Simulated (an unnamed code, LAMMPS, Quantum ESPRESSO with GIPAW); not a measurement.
# 11B and 17O NMR of a model of borate glass

Wanted: shieldings and quadrupolar couplings for each kind of site. The system is a borate glass of 42 atoms, B12Ca6O24.

## 1. Making the glass

A glass has no crystal structure to start from, so one is made by melting and cooling. A pair potential does this in seconds, where DFT would need days.

6 B2O3 and 6 CaO are placed at random in a cube, melted at 2200 K and cooled at 20 K/ps under a pair potential with partial charges, then annealed from 600 K and put through a short minimisation. The parameters are a working set for making starting structures, not a validated force field for this composition.

Contents of glass.data:

```
glass

42 atoms
3 atom types

0 8.1130 xlo xhi
0 8.1130 ylo yhi
0 8.1130 zlo zhi

Masses

1 10.810 # B
2 40.078 # Ca
3 15.999 # O

Atoms # charge

1 1 1.4175 3.6893 0.3875 5.6583
2 1 1.4175 2.0740 7.6937 0.3048
3 1 1.4175 0.1422 5.9539 6.0678
4 1 1.4175 2.5151 6.7080 6.3334
5 1 1.4175 0.3523 4.2408 2.3082
6 1 1.4175 0.4517 0.4068 6.1620
7 1 1.4175 7.9159 3.0360 6.9331
8 1 1.4175 5.2717 2.8962 3.7697
9 1 1.4175 6.5598 0.1483 5.8943
10 1 1.4175 5.8126 2.0792 7.6650
11 1 1.4175 2.5302 2.6926 1.4437
12 1 1.4175 0.3638 7.0534 2.9112
13 2 0.9450 1.3053 2.6948 2.7749
14 2 0.9450 1.9928 4.9043 0.4629
15 2 0.9450 7.0634 4.3330 4.3839
16 2 0.9450 6.8711 7.1573 1.7594
17 2 0.9450 4.7752 0.4655 8.0808
18 2 0.9450 4.5776 4.8999 6.3308
19 3 -0.9450 1.5218 0.7879 1.6947
20 3 -0.9450 3.7191 6.5900 2.7726
21 3 -0.9450 6.5276 0.2647 3.0482
22 3 -0.9450 5.4712 1.1529 4.9113
23 3 -0.9450 0.3042 6.3328 1.2280
24 3 -0.9450 1.6113 5.0665 3.5434
[... 15 lines left out ...]
40 3 -0.9450 7.5287 2.5463 3.0635
41 3 -0.9450 1.8160 7.4421 4.5142
42 3 -0.9450 3.8143 6.1253 7.8947
```

Contents of in.glass:

```
units metal
atom_style charge
boundary p p p
read_data glass.data
pair_style hybrid/overlay coul/dsf 0.25 8.0 buck 7.0 pedone 4.0
pair_coeff * * coul/dsf
pair_coeff 1 1 buck 484.4 0.35 0.0 # B-B
pair_coeff 1 1 pedone 0.0 1.0 1.0 20.0 # short-range wall
pair_coeff 1 2 pedone 0.0 1.0 1.0 20.0 # short-range wall
pair_coeff 1 3 buck 206941.81 0.124 35.0018 # B-O
pair_coeff 1 3 pedone 0.0 1.0 1.0 0.3 # short-range wall
pair_coeff 2 2 pedone 0.0 1.0 1.0 20.0 # short-range wall
pair_coeff 2 3 buck 155667.7 0.178 42.2597 # Ca-O
pair_coeff 2 3 pedone 0.0 1.0 1.0 0.3 # short-range wall
pair_coeff 3 3 buck 9022.79 0.265 85.0921 # O-O
pair_coeff 3 3 pedone 0.0 1.0 1.0 30.0 # short-range wall
neigh_modify every 1 delay 0 check yes one 4000
minimize 1e-6 1e-6 300 3000
reset_timestep 0
timestep 0.001
velocity all create 2200 2125 mom yes rot yes
thermo_style custom step temp pe press vol density
thermo 5000
fix 1 all nvt temp 2200 2200 0.1
run 20000
unfix 1
timestep 0.002
thermo 3958
dump 1 all custom 9500 quench.dump id type xs ys zs
dump_modify 1 sort id
fix 2 all nvt temp 2200 300 0.1
run 47500
unfix 2
undump 1
thermo 2500
fix 3 all nvt temp 600 300 0.1
run 15000
unfix 3

minimize 1e-10 1e-8 2000 20000
write_dump all custom final.dump id type xs ys zs modify sort id
```

Run with:

```bash
$ lmp -in in.glass -log none -nocite
```

Numbers of over 12 decimals in the logs are rounded to 6 here.

The log of the run:

```text
LAMMPS
  orthogonal box = (0 0 0) to (8.113 8.113 8.113)
  42 atoms
   Step          Temp          E_pair         E_mol          TotEng         Press
         0   0             -90.642981      0             -90.642981      760719.98
       276   0             -414.41866      0             -414.41866     -19102.897
Minimization stats:
  Stopping criterion = energy tolerance
  Energy initial, next-to-last, final =
     -90.642981  -414.418384066804  -414.418663378313
   Step          Temp          PotEng         Press          Volume        Density
         0   2200          -414.41866      4218.0322      534.0039       2.3451489
      5000   1995.1461     -399.53505      34035.848      534.0039       2.3451489
     10000   2646.363      -401.4005       51697.899      534.0039       2.3451489
     15000   2055.2214     -403.64079     -67369.568      534.0039       2.3451489
     20000   2020.2254     -400.74277     -36152.415      534.0039       2.3451489
   Step          Temp          PotEng         Press          Volume        Density
     20000   2020.2254     -400.74277     -36152.415      534.0039       2.3451489
     23748   2082.9889     -401.46452     -83155.248      534.0039       2.3451489
     27706   1808.1587     -406.90072     -21729.701      534.0039       2.3451489
     31664   1749.6654     -404.80757      9220.648       534.0039       2.3451489
     35622   1888.1389     -407.34323     -30686.862      534.0039       2.3451489
     39580   1420.8396     -407.92542     -49060.989      534.0039       2.3451489
     43538   1101.4383     -408.74309     -4842.4001      534.0039       2.3451489
     47496   1001.3832     -409.98245     -8986.4686      534.0039       2.3451489
     51454   762.07866     -411.79433     -43086.026      534.0039       2.3451489
     55412   836.1004      -412.14149     -41256.391      534.0039       2.3451489
     59370   644.8362      -413.29896     -57509.729      534.0039       2.3451489
     63328   506.33137     -414.54267     -16993.201      534.0039       2.3451489
     67286   332.96146     -414.54317     -26088.449      534.0039       2.3451489
     67500   327.99729     -415.23697     -22140.084      534.0039       2.3451489
   Step          Temp          PotEng         Press          Volume        Density
     67500   327.99729     -415.23697     -22140.084      534.0039       2.3451489
     70000   472.29798     -413.49221     -26912.562      534.0039       2.3451489
     72500   599.69813     -413.96244      4059.3867      534.0039       2.3451489
     75000   395.02677     -414.28184     -51292.838      534.0039       2.3451489
     77500   391.28673     -414.10969     -57013.547      534.0039       2.3451489
     80000   311.19445     -414.49677     -39961.134      534.0039       2.3451489
     82500   379.78804     -414.68425     -57738.219      534.0039       2.3451489
   Step          Temp          PotEng         Press          Volume        Density
     82500   379.78804     -414.68425     -57738.219      534.0039       2.3451489
     82548   379.78804     -416.54989     -47321.273      534.0039       2.3451489
Minimization stats:
  Stopping criterion = linesearch alpha is zero
  Energy initial, next-to-last, final =
     -414.684247142651  -416.549886217783  -416.549886217783
```

## 2. Relaxation by DFT

NMR parameters follow bond lengths and angles closely, so the start is relaxed by DFT first. Cell and atoms are free.

This step: DFT, PBEsol, plane-wave PAW, default files, scalar-relativistic, relaxation (unnamed code).

Contents of input.yaml:

```yaml
crystal:
  lattice:
    - [8.113, 0.0, 0.0]
    - [0.0, 8.113, 0.0]
    - [0.0, 0.0, 8.113]
  atoms:
    - { symbol: B, position: [0.788965, 0.44412, 0.993367] }
    - { symbol: B, position: [0.892906, 0.157031, 0.178372] }
    - { symbol: B, position: [0.225913, 0.530857, 0.05707] }
    - { symbol: B, position: [0.69703, 0.958106, 0.998451] }
    - { symbol: B, position: [0.722557, 0.096044, 0.478441] }
    - { symbol: B, position: [0.235011, 0.139378, 0.246153] }
    - { symbol: B, position: [0.615196, 0.678328, 0.156568] }
    - { symbol: B, position: [0.290944, 0.277142, 0.850244] }
    - { symbol: B, position: [0.914096, 0.83447, 0.543617] }
    - { symbol: B, position: [0.595509, 0.296835, 0.733589] }
    - { symbol: B, position: [0.975667, 0.591697, 0.766032] }
    - { symbol: B, position: [0.504241, 0.826595, 0.43686] }
    - { symbol: Ca, position: [0.917143, 0.188663, 0.783792] }
    - { symbol: Ca, position: [0.292952, 0.498057, 0.50257] }
    - { symbol: Ca, position: [0.540566, 0.243754, 0.146943] }
    - { symbol: Ca, position: [0.077719, 0.833505, 0.151833] }
    - { symbol: Ca, position: [0.368631, 0.898787, 0.833715] }
    - { symbol: Ca, position: [0.926926, 0.45244, 0.350748] }
    - { symbol: O, position: [0.779805, 0.170141, 0.321855] }
    - { symbol: O, position: [0.062535, 0.139073, 0.233674] }
    - { symbol: O, position: [0.42317, 0.312607, 0.743825] }
    - { symbol: O, position: [0.543542, 0.715457, 0.308768] }
    - { symbol: O, position: [0.318846, 0.253124, 0.342007] }
    - { symbol: O, position: [0.947727, 0.74306, 0.686923] }
    - { symbol: O, position: [0.861603, 0.998642, 0.553894] }
    - { symbol: O, position: [0.690418, 0.378864, 0.853747] }
    - { symbol: O, position: [0.918529, 0.754056, 0.392448] }
    - { symbol: O, position: [0.841575, 0.014786, 0.074204] }
    - { symbol: O, position: [0.910328, 0.558783, 0.922999] }
    - { symbol: O, position: [0.239922, 0.670094, 0.958141] }
    - { symbol: O, position: [0.195476, 0.138085, 0.828611] }
    - { symbol: O, position: [0.172275, 0.54928, 0.218384] }
    - { symbol: O, position: [0.60865, 0.064891, 0.899079] }
    - { symbol: O, position: [0.39653, 0.775737, 0.559474] }
    - { symbol: O, position: [0.679577, 0.523355, 0.116983] }
    - { symbol: O, position: [0.589345, 0.976478, 0.447146] }
    - { symbol: O, position: [0.871862, 0.306431, 0.076764] }
    - { symbol: O, position: [0.322908, 0.02152, 0.157585] }
    - { symbol: O, position: [0.633003, 0.804538, 0.040414] }
    - { symbol: O, position: [0.67392, 0.226037, 0.596823] }
    - { symbol: O, position: [0.04127, 0.46219, 0.67369] }
    - { symbol: O, position: [0.273134, 0.377518, 0.990794] }
  symmetry: { detect: false }
kpoints:
  mp_grid: { grid: [2, 2, 2] }
scf:
  occupations: { method: fermi_dirac, width: 0.05 }
hamiltonian:
  xc: pbesol
output:
  forces: true
  stress: true
relax:
  f_tol: 0.04
  max_steps: 160
  escape_saddle: false
  cell: { stress_tol: 0.4, fix: [] }
```

Run with:

```bash
$ dft run input.yaml --threads 4 --pin off --max-ram 10240MiB --backend cpu --events-out ev --progress --plain --runs-dir out
```

The log of the run:

```text
Engine: dft, x86_64-unknown-linux-gnu
Pseudopotentials: kind: paw
Pseudopotential: B, paw, valence charge 3, recommended cutoff 420 eV (normal), B.paw
Pseudopotential: Ca, paw, valence charge 10, recommended cutoff 420 eV (normal), Ca.paw
Pseudopotential: O, paw, valence charge 6, recommended cutoff 420 eV (normal), O.paw
Functional definition: PBEsol
  exchange = pbesol_x
  correlation = pbesol_c
Crystal: 42 atoms, lattice volume = 534.004 Å³
Basis set: ecut = 420 eV, 10395 PW (Γ), exchange–correlation on 120×120×120 points (8 copies of the dense FFT grid, shifted against one another)
Bands: 162, of which v1, the nominal top of the filled ones, is band 120 counted from 1 (119 counted from 0)
Symmetry: 1 space group operations
k-points: 8
Non-local potential: B, projectors of the file, l = 0: 2, l = 1: 2, l = 2: 1
Non-local potential: Ca, projectors of the file, l = 0: 3, l = 1: 2, l = 2: 2
Non-local potential: O, projectors of the file, l = 0: 2, l = 1: 2, l = 2: 1
PAW form: soft (Blöchl's): semilocal exchange-correlation on the pseudo side does not see the compensation charge
PAW frozen core: B, regenerated for the run's functional, and the local potential with it (the file was generated under x = pbe(κ = 0.804, μ = 0.219515), c = pbe(β = 0.066725))
PAW frozen core: Ca, regenerated for the run's functional, and the local potential with it (the file was generated under x = pbe(κ = 0.804, μ = 0.219515), c = pbe(β = 0.066725))
PAW frozen core: O, regenerated for the run's functional, and the local potential with it (the file was generated under x = pbe(κ = 0.804, μ = 0.219515), c = pbe(β = 0.066725))
PAW one-centre angular grid: B, 110 points (default); XC on 64 Gauss nodes
PAW one-centre angular grid: Ca, 110 points (default); XC on 64 Gauss nodes
PAW one-centre angular grid: O, 110 points (default); XC on 64 Gauss nodes
Initial density: superposition of atomic densities (neutral atoms: chi_scale 0, normalization atom), corrected by the library's trained network
Initial wavefunctions: pseudopotential atomic-orbital guess
Functional: x = pbesol(κ = 0.804, μ = 0.123457), c = pbesol(β = 0.046)
SCF iter   1: F=—  HF=-26100.701043 eV  |F-HF|=—  |Δ(HF+E_count)|=         —  Δρ=1.10e-2  dr2=5.13e-1  ethr=1.77e-3  ⟨swp⟩=8.8  Hψ=6783  notcnv=0  defer=168
preconditioner: auto → Resta (q_TF=auto, 2.388 Å⁻¹)  ε∞=3.4  [insulator: Δε(μ)=3.336 eV  Ē_g=15.598 eV  σ=0.050 eV  W_gap=1.00  n_scr=122 (ndim 8)  ℏωp=24.3 eV  f_vac=0.143  D(μ)=0.00/eV (n_scr^D=0)  ε∞_Penn≈3.4]
SCF iter   2: F=—  HF=-26100.576423 eV  |F-HF|=—  |Δ(HF+E_count)|=   1.25e-1  Δρ=2.38e-3  dr2=2.21e-2  ethr=2.14e-4  ⟨swp⟩=2.0  Hψ=2180  notcnv=0  defer=298
SCF iter   3: F=—  HF=-26100.575597 eV  |F-HF|=—  |Δ(HF+E_count)|=   8.26e-4  Δρ=1.11e-3  dr2=6.69e-3  ethr=9.21e-6  ⟨swp⟩=2.0  Hψ=1638  notcnv=0  defer=298
SCF iter   4: F=—  HF=-26100.576723 eV  |F-HF|=—  |Δ(HF+E_count)|=   1.13e-3  Δρ=8.25e-4  dr2=3.52e-3  ethr=2.79e-6  ⟨swp⟩=2.0  Hψ=1630  notcnv=0  defer=298
SCF iter   5: F=—  HF=-26100.576330 eV  |F-HF|=—  |Δ(HF+E_count)|=   3.93e-4  Δρ=1.61e-4  dr2=2.05e-4  ethr=1.47e-6  ⟨swp⟩=2.0  Hψ=1630  notcnv=0  defer=298
SCF iter   6: F=—  HF=-26100.576416 eV  |F-HF|=—  |Δ(HF+E_count)|=   8.64e-5  Δρ=7.03e-5  dr2=2.60e-5  ethr=8.52e-8  ⟨swp⟩=2.0  Hψ=1702  notcnv=0  defer=298
SCF iter   7: F=—  HF=-26100.576040 eV  |F-HF|=—  |Δ(HF+E_count)|=   3.76e-4  Δρ=2.41e-5  dr2=3.37e-6  ethr=1.08e-8  ⟨swp⟩=2.0  Hψ=1801  notcnv=0  defer=298
SCF iter   8: F=—  HF=-26100.576043 eV  |F-HF|=—  |Δ(HF+E_count)|=   3.14e-6  Δρ=8.31e-6  dr2=4.89e-7  ethr=1.40e-9  ⟨swp⟩=2.0  Hψ=1638  notcnv=0  defer=298
SCF iter   9: F=—  HF=-26100.576044 eV  |F-HF|=—  |Δ(HF+E_count)|=   6.56e-7  Δρ=5.81e-6  dr2=1.67e-7  ethr=4.17e-11  ⟨swp⟩=4.6  Hψ=4168  notcnv=0
[...]
E_nonlocal   = 1691.919700
  E_hartree    = 5666.335608
  E_xc         = -2947.597781
  E_vxc        = -3723.160734  (∫ρ·V_xc dr)
  E_paw        = -9602.028079  (= ΣΔE_a)
  E_vpaw       = -1300.804350  (= ΣTr[D̂ρ^β])
  E_aug_tail   = 0.060820  (compensation charges beyond the density's cutoff)
  E_ewald      = -11495.889266
  E_core_change = 1.736207  (= ΣΔE_core)
  E_smearing   = -0.000000  (= −TS)
  E_closure    = -0.000000  (closes the sum)
  Σ components = -26105.422689   (vs F -26105.422689, Δ=0.00e0)
--- Forces (eV/Å), atoms counted from 1 ---
  atom   1  B      0.00084874    -0.00970355    -0.00590806
  atom   2  B     -0.03261321    -0.00067834     0.00004207
  atom   3  B     -0.01652839    -0.00925061    -0.01726361
  atom   4  B     -0.01304529     0.00481580     0.02544013
  atom   5  B      0.00932459     0.01263232    -0.01312389
  atom   6  B     -0.01028285    -0.03838431    -0.00470382
  atom   7  B      0.00340317     0.00737465     0.00296854
  atom   8  B      0.00910811    -0.01846145     0.00581248
  atom   9  B     -0.00885158    -0.00153599     0.00665257
  atom  10  B      0.01175753     0.00202709    -0.00124899
  atom  11  B      0.00814841    -0.00474129    -0.00051743
  atom  12  B      0.00090214    -0.01169239    -0.01904918
  atom  13  Ca     0.00454067    -0.00317404     0.00624143
  atom  14  Ca     0.00993399     0.00880798     0.01352840
[...]
atom  38  O     -0.00511714     0.00477123     0.00289646
  atom  39  O      0.00256149    -0.00395769    -0.00817369
  atom  40  O     -0.00920366    -0.00451405     0.00431765
  atom  41  O     -0.00081018    -0.00556997    -0.01137902
  atom  42  O     -0.00227650     0.01506229     0.01304717
  max |Σ_I F_I| component: 1.46e-5 eV/Å
--- Stress (GPa, compression-positive) ---
        0.043466      -0.033334       0.031264
       -0.033337      -0.005222      -0.011907
        0.031255      -0.011907      -0.010216
  P = ⅓ Tr σ = 0.0093 GPa (0.093 kbar)
--- Relaxed structure (18 steps of the walk, 15 accepted, 2 SCFs on fresh bases) ---
  F+E_penalty+E_count = -26105.42268910 eV   max|allowed force component| = 3.838e-2 eV/Å   (the final SCF, on the basis selected at the relaxed cell)
  cell:  # Å, volume = 470.3363 Å³
    - [8.314926, -0.242077, 0.199441]
    - [-0.242077, 7.637830, -0.128633]
    - [0.199441, -0.128633, 7.419540]
  atoms:
    - { symbol: B, position: [0.801271, 0.448124, 1.001243] }
    - { symbol: B, position: [0.890811, 0.147935, 0.153920] }
    - { symbol: B, position: [0.245876, 0.539718, 0.055403] }
    - { symbol: B, position: [0.703305, 0.938596, 1.006510] }
    - { symbol: B, position: [0.717642, 0.086780, 0.463136] }
    - { symbol: B, position: [0.200277, 0.137575, 0.246454] }
    - { symbol: B, position: [0.647636, 0.661788, 0.212890] }
    - { symbol: B, position: [0.328204, 0.301622, 0.832693] }
    - { symbol: B, position: [0.901230, 0.828771, 0.531558] }
    - { symbol: B, position: [0.619679, 0.322446, 0.721019] }
    - { symbol: B, position: [0.969313, 0.609655, 0.754811] }
    - { symbol: B, position: [0.491010, 0.825793, 0.465273] }
    - { symbol: Ca, position: [0.951602, 0.183833, 0.764656] }
    - { symbol: Ca, position: [0.288248, 0.505161, 0.500978] }
    - { symbol: Ca, position: [0.505303, 0.211384, 0.171054] }
    - { symbol: Ca, position: [0.054631, 0.803426, 0.133605] }
    - { symbol: Ca, position: [0.349850, 0.919602, 0.837338] }
    - { symbol: Ca, position: [0.921785, 0.432726, 0.361156] }
    - { symbol: O, position: [0.752022, 0.154962, 0.281125] }
    - { symbol: O, position: [0.030567, 0.140293, 0.261671] }
    - { symbol: O, position: [0.455222, 0.334550, 0.699697] }
    - { symbol: O, position: [0.552911, 0.676126, 0.370577] }
    - { symbol: O, position: [0.289197, 0.246135, 0.354886] }
    - { symbol: O, position: [0.967248, 0.781324, 0.691983] }
    - { symbol: O, position: [0.842879, 0.995408, 0.546770] }
    - { symbol: O, position: [0.681595, 0.384461, 0.876723] }
    - { symbol: O, position: [0.896365, 0.727360, 0.381236] }
    - { symbol: O, position: [0.868667, -0.004016, 0.023124] }
    - { symbol: O, position: [0.900681, 0.595255, 0.929697] }
    - { symbol: O, position: [0.234979, 0.665209, 0.932394] }
    - { symbol: O, position: [0.215301, 0.178162, 0.792334] }
    - { symbol: O, position: [0.175650, 0.554800, 0.226122] }
[...]
- { symbol: O, position: [0.269152, 0.015920, 0.130418] }
    - { symbol: O, position: [0.650093, 0.786026, 0.087575] }
    - { symbol: O, position: [0.717143, 0.257476, 0.581454] }
    - { symbol: O, position: [0.019735, 0.472689, 0.648276] }
    - { symbol: O, position: [0.334782, 0.389731, 1.000884] }
[key lines of the parts left out:]
SCF converged after 4 iterations
Free energy (F): -26105.422689 eV
Fermi energy:    7.107078 eV
```

It took 4.1 min on 4 threads; peak memory 2.1 GiB; 14 min of CPU time.

Step by step:

```csv
step,energy less that of the first step (eV),largest force component (eV/Å),pressure (GPa),volume (Å³)
1,0.0000,2.9419,-9.68,534.00
2,-3.2157,1.3947,-1.47,488.70
3,-3.8842,0.9525,1.63,476.49
4,-4.4816,0.5704,0.98,473.80
5,-4.6852,0.6099,-0.72,474.93
6,-4.8261,0.4542,0.09,475.14
7,-4.8168,0.4706,0.54,468.74
8,-4.8504,0.4970,0.10,473.79
9,-4.8707,0.3090,0.07,471.53
10,-4.8600,0.2751,-0.18,474.52
11,-4.9075,0.1390,0.07,472.95
12,-4.9066,0.0739,-0.08,473.02
13,-4.9067,0.0527,-0.10,473.70
14,-4.9101,0.0695,-0.04,472.78
15,-4.9120,0.0248,0.02,472.96
16*,-4.8356,0.0251,-0.33,472.96
17,-4.8517,0.0595,0.04,470.61
18,-4.8552,0.0556,0.02,470.04
19,-4.8558,0.0383,0.04,470.34
20*,-4.8466,0.0384,0.01,470.34
```

Relaxation steps marked * repeat the geometry before them on a plane-wave basis chosen anew for their cell, so energy and pressure can jump there. Relaxation steps 7, 12, 14 were tried and not accepted.

```csv
cell as run,before,after,change
a (Å),8.113,8.321,+2.6 %
b (Å),8.113,7.643,-5.8 %
c (Å),8.113,7.423,-8.5 %
α (°),90.00,92.01,+2.2 %
β (°),90.00,87.06,-3.3 %
γ (°),90.00,93.50,+3.9 %
volume (Å³/atom),12.71,11.20,-11.9 %
```

The atoms that moved most (Å, as changes of fractional coordinates times the final cell):

```csv
atom,dx,dy,dz,length
O22,0.100,-0.311,0.466,0.568
O35,0.261,-0.195,0.427,0.538
B7,0.285,-0.141,0.426,0.532
O42,0.512,0.077,0.086,0.524
O38,-0.451,-0.026,-0.212,0.499
O28,0.220,-0.144,-0.371,0.455
O21,0.252,0.166,-0.324,0.443
O31,0.148,0.306,-0.270,0.434
```

(Part 1 of 3 ends here.)

[Banner, clock, file and message-heading lines were taken out of the pw.x and gipaw.x logs.]

[Logs are printed without paths, hosts, clocks, repeated set-up lines and the standing remarks that a program may print on its own settings, such as how far it seeks lower states.]

[Hosts, paths, dates, database ids (printed as entryN), source tags and the programs' standing remarks are cut or masked in the printed files.]

[Where a shifted k mesh is named, it is that of the shielding runs; field gradients and relaxations by the unnamed code can have run on the unshifted mesh.]

[This study's Quantum ESPRESSO runs used a patched development version (8.0dev).]
